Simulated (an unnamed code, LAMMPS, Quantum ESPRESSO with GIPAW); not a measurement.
# Ge12Ba6O30: predicting 137Ba, 73Ge and 17O parameters site by site

The model is a germanate glass of 48 atoms, Ge12Ba6O30, relaxed by DFT.

```
Ge Ba O
1.0
     8.99844    0.21947   -0.16531
     0.21947    9.73139    0.13011
    -0.16531    0.13011    9.23500
Ge Ba O
12 6 30
Direct
  0.56236 0.73316 0.74775
  0.37231 0.56146 0.13370
  0.54604 0.82094 0.08512
  0.03240 0.61764 0.96554
  0.91943 0.02590 0.31751
  0.24228 0.63725 0.66994
  0.32696 0.08110 0.98793
  0.99084 0.97114 0.97960
  0.39367 0.40888 0.46310
  0.76424 0.45257 0.44818
  0.86766 0.70978 0.25344
  0.78357 0.44342 0.78990
  0.89763 0.82109 0.61685
  0.60614 0.12146 0.66000
  0.07639 0.32414 0.18204
  0.62021 0.25769 0.11493
  0.12163 0.21415 0.65005
  0.31728 0.92855 0.36977
  0.83409 0.62167 0.42341
  0.20819 0.76829 0.54302
  0.39153 0.23047 0.48052
  0.54754 0.51013 0.08975
  0.08206 0.10371 0.38287
  0.26344 0.46530 0.59792
  0.77583 0.03875 0.43636
  0.07999 0.65138 0.77461
  0.85629 0.38674 0.61634
  0.48258 0.99755 0.10241
  0.31996 0.23694 0.07425
  0.60747 0.82367 0.90857
  0.67464 0.31314 0.84578
  0.94675 0.79308 0.98227
  0.69453 0.79803 0.21291
  0.57137 0.47865 0.49423
  0.21266 0.53909 0.01955
  0.40195 0.64558 0.78833
  0.30599 0.47933 0.29836
  0.98241 0.84292 0.31623
  0.80789 0.34320 0.31220
  0.34644 0.08786 0.80169
  0.93868 0.45747 0.91520
  0.88979 0.06770 0.12016
  0.38577 0.74525 0.15992
  0.17756 0.97846 0.05091
  0.57589 0.85372 0.60916
  0.95379 0.04231 0.80660
  0.72474 0.61744 0.74172
  0.96315 0.58546 0.15587
```

Atoms are numbered through the whole cell, in this order.

```tsv
atom	surroundings	further	mean bond (Å)	bridge angle (°)
Ge1	Ge[4]	next 3 Ge	1.770	133
Ge2	Ge[4]	next 3 Ge	1.782	131
Ge3	Ge[4]	next 4 Ge	1.774	130
Ge4	Ge[5]	next 5 Ge	1.859	134
Ge5	Ge[4]	next 2 Ge	1.803	123
Ge6	Ge[4]	next 3 Ge	1.776	129
Ge7	Ge[4]	next 2 Ge	1.787	126
Ge8	Ge[4]	next 3 Ge	1.796	131
Ge9	Ge[4]	next 3 Ge	1.784	134
Ge10	Ge[4]	next 3 Ge	1.786	129
Ge11	Ge[4]	next 4 Ge	1.777	130
Ge12	Ge[4]	next 3 Ge	1.786	129
Ba13	Ba[9]	-	2.891	-
Ba14	Ba[5]	-	2.695	-
Ba15	Ba[8]	-	2.823	-
Ba16	Ba[6]	-	2.720	-
Ba17	Ba[6]	-	2.795	-
Ba18	Ba[8]	-	2.958	-
O19	bridging Ge-O-Ge	near 1 Ba	1.806	127
O20	non-bridging Ge-O	near 2 Ba	1.718	-
O21	non-bridging Ge-O	near 3 Ba	1.741	-
O22	non-bridging Ge-O	near 1 Ba	1.699	-
O23	non-bridging Ge-O	near 3 Ba	1.774	-
O24	bridging Ge-O-Ge	near 1 Ba	1.821	127
O25	non-bridging Ge-O	near 2 Ba	1.728	-
O26	bridging Ge-O-Ge	near 1 Ba	1.818	137
O27	bridging Ge-O-Ge	near 1 Ba	1.831	119
O28	bridging Ge-O-Ge	near 2 Ba	1.833	123
O29	non-bridging Ge-O	near 2 Ba	1.732	-
O30	bridging Ge-O-Ge	-	1.766	135
O31	non-bridging Ge-O	near 2 Ba	1.719	-
O32	bridging Ge-O-Ge	near 1 Ba	1.825	142
O33	bridging Ge-O-Ge	-	1.760	145
O34	bridging Ge-O-Ge	-	1.797	141
O35	bridging Ge-O-Ge	near 1 Ba	1.793	143
O36	bridging Ge-O-Ge	-	1.769	125
O37	bridging Ge-O-Ge	near 1 Ba	1.812	135
O38	bridging Ge-O-Ge	near 2 Ba	1.818	123
O39	non-bridging Ge-O	near 2 Ba	1.713	-
O40	non-bridging Ge-O	near 2 Ba	1.735	-
O41	bridging Ge-O-Ge	near 1 Ba	1.831	127
O42	bridging Ge-O-Ge	near 2 Ba	1.863	122
O43	bridging Ge-O-Ge	near 1 Ba	1.811	116
O44	bridging Ge-O-Ge	near 1 Ba	1.802	129
O45	non-bridging Ge-O	near 3 Ba	1.725	-
O46	non-bridging Ge-O	near 2 Ba	1.739	-
O47	bridging Ge-O-Ge	near 1 Ba	1.799	140
O48	bridging Ge-O-Ge	near 1 Ba	1.825	124
```

Estimate the calculated NMR parameters of the sites listed (PBE; shieldings by GIPAW, field gradients by a separate PAW run).

σ_iso holds no macroscopic shape term. C_Q is for 137Ba, 73Ge and 17O.

```tsv
atom	σ_iso (ppm)	span (ppm)	C_Q (MHz)	η_Q
Ge1	1329	341	41.5	0.46
Ge2	1355	400	54.9	0.15
Ge3	1360	183	-26.9	0.78
Ge4	1470	208	-16.83	0.75
Ge5	1314	390	46.3	0.91
Ge6	1340	210	33.3	0.32
Ge7	1295	413	50.9	0.85
Ge8	1340	246	35.1	0.61
Ge9	1331	218	30.8	0.35
Ge10	1349	295	37.5	0.38
Ge11	1376	235	33.7	0.52
Ge12	1338	334	44.1	0.51
Ba13	5015	153	-54.9	0.61
Ba14	5107	314	-62.1	0.91
Ba15	5031	491	113.7	0.53
Ba16	5030	285	63.2	0.17
Ba17	5122	240	55.7	0.30
Ba18	5248	410	62.7	0.54
O19	126.7	-	-7.28	0.72
O20	49.9	-	-6.64	0.10
O21	59.3	-	-6.93	0.07
O22	31.3	-	-7.34	0.13
O23	-15.3	-	-6.05	0.21
O24	125.2	-	-7.07	0.85
O25	27.5	-	-7.42	0.32
O26	77.6	-	-7.76	0.46
O27	110.2	-	-6.36	0.88
O28	89.1	-	-6.11	0.76
O29	1.5	-	-6.25	0.20
O30	138.8	-	-7.72	0.71
O31	41.5	-	-7.39	0.07
O32	85.0	-	-8.72	0.34
O33	153.7	-	-8.81	0.44
O34	142.6	-	-8.63	0.34
O35	112.6	-	-8.53	0.48
O36	139.4	-	-7.22	0.78
O37	125.7	-	-7.57	0.49
O38	105.4	-	-6.84	0.53
O39	53.6	-	-7.44	0.18
O40	28.1	-	-6.89	0.24
O41	99.0	-	-7.08	0.89
O42	108.7	-	-7.43	0.61
O43	80.2	-	-6.69	0.90
O44	108.3	-	-7.03	0.69
O45	59.6	-	-7.00	0.26
O46	60.5	-	-7.00	0.10
O47	123.4	-	-7.91	0.58
O48	50.1	-	-7.42	0.62
```

The 137Ba classes overlap, and bond length explains only part of their spread (correlation with the shift (read from the shieldings) -0.44 over 6 atoms). Higher coordination shields Ge: the mean shift (read from the shieldings) drops by 131 ppm for each further neighbour, judged on single atoms in some classes. Non-bridging oxygens have smaller couplings than bridging ones (mean P_Q 7.0 against 8.0 MHz). A cell this small, quenched at 20 K/ps, samples local units but gives no reliable shares of them. Strain and the lack of motion tend to raise the couplings of tetrahedral and modifier sites above measured ones. In tests on four oxide crystals this set-up gave field gradients 4 to 9 % above those of a second PAW code at oxygen, and 6 % below at Al in corundum. Spin-orbit coupling is missing, which matters for the heavy atoms and their light neighbours. Semilocal functionals place the empty d states of Ba too low, which deshields neighbouring O and F too much. The response used a single k-point, (¼, ¼, ¼). In tests on three oxide cells of about 25 atoms that left errors of 1 to 3.5 ppm on Si and Al, under 1 ppm on B, Li and H and 5 to 12 ppm on O (r.m.s., against a shifted 2×2×2 mesh); other nuclei were not tested. Spans missed by up to 10 ppm on Si and Al and by tens of ppm on O, so none are given for anions.

Wall times in the study that this comes from, which may hold more runs than are used here (PBE, BaGe2O5, 48 atoms), on shared hosts:

| program | run | k-mesh | cutoff | hardware | wall time |
| --- | --- | --- | --- | --- | --- |
| unnamed code | SCF and fields at the nuclei | 2×2×2 | 420 eV | 4 threads of Arm Neoverse V1 | 76 s |

Each time is that of one step. Some steps read the files of earlier runs, which need not all be listed here.

[Logs are printed without paths, hosts, clocks, repeated set-up lines and the standing remarks that a program may print on its own settings, such as how far it seeks lower states.]

[Hosts, paths, dates, database ids (printed as entryN), source tags and the programs' standing remarks are cut or masked in the printed files.]

[Where a shifted k mesh is named, it is that of the shielding runs; field gradients and relaxations by the unnamed code can have run on the unshifted mesh.]

[This study's Quantum ESPRESSO runs used a patched development version (8.0dev).]
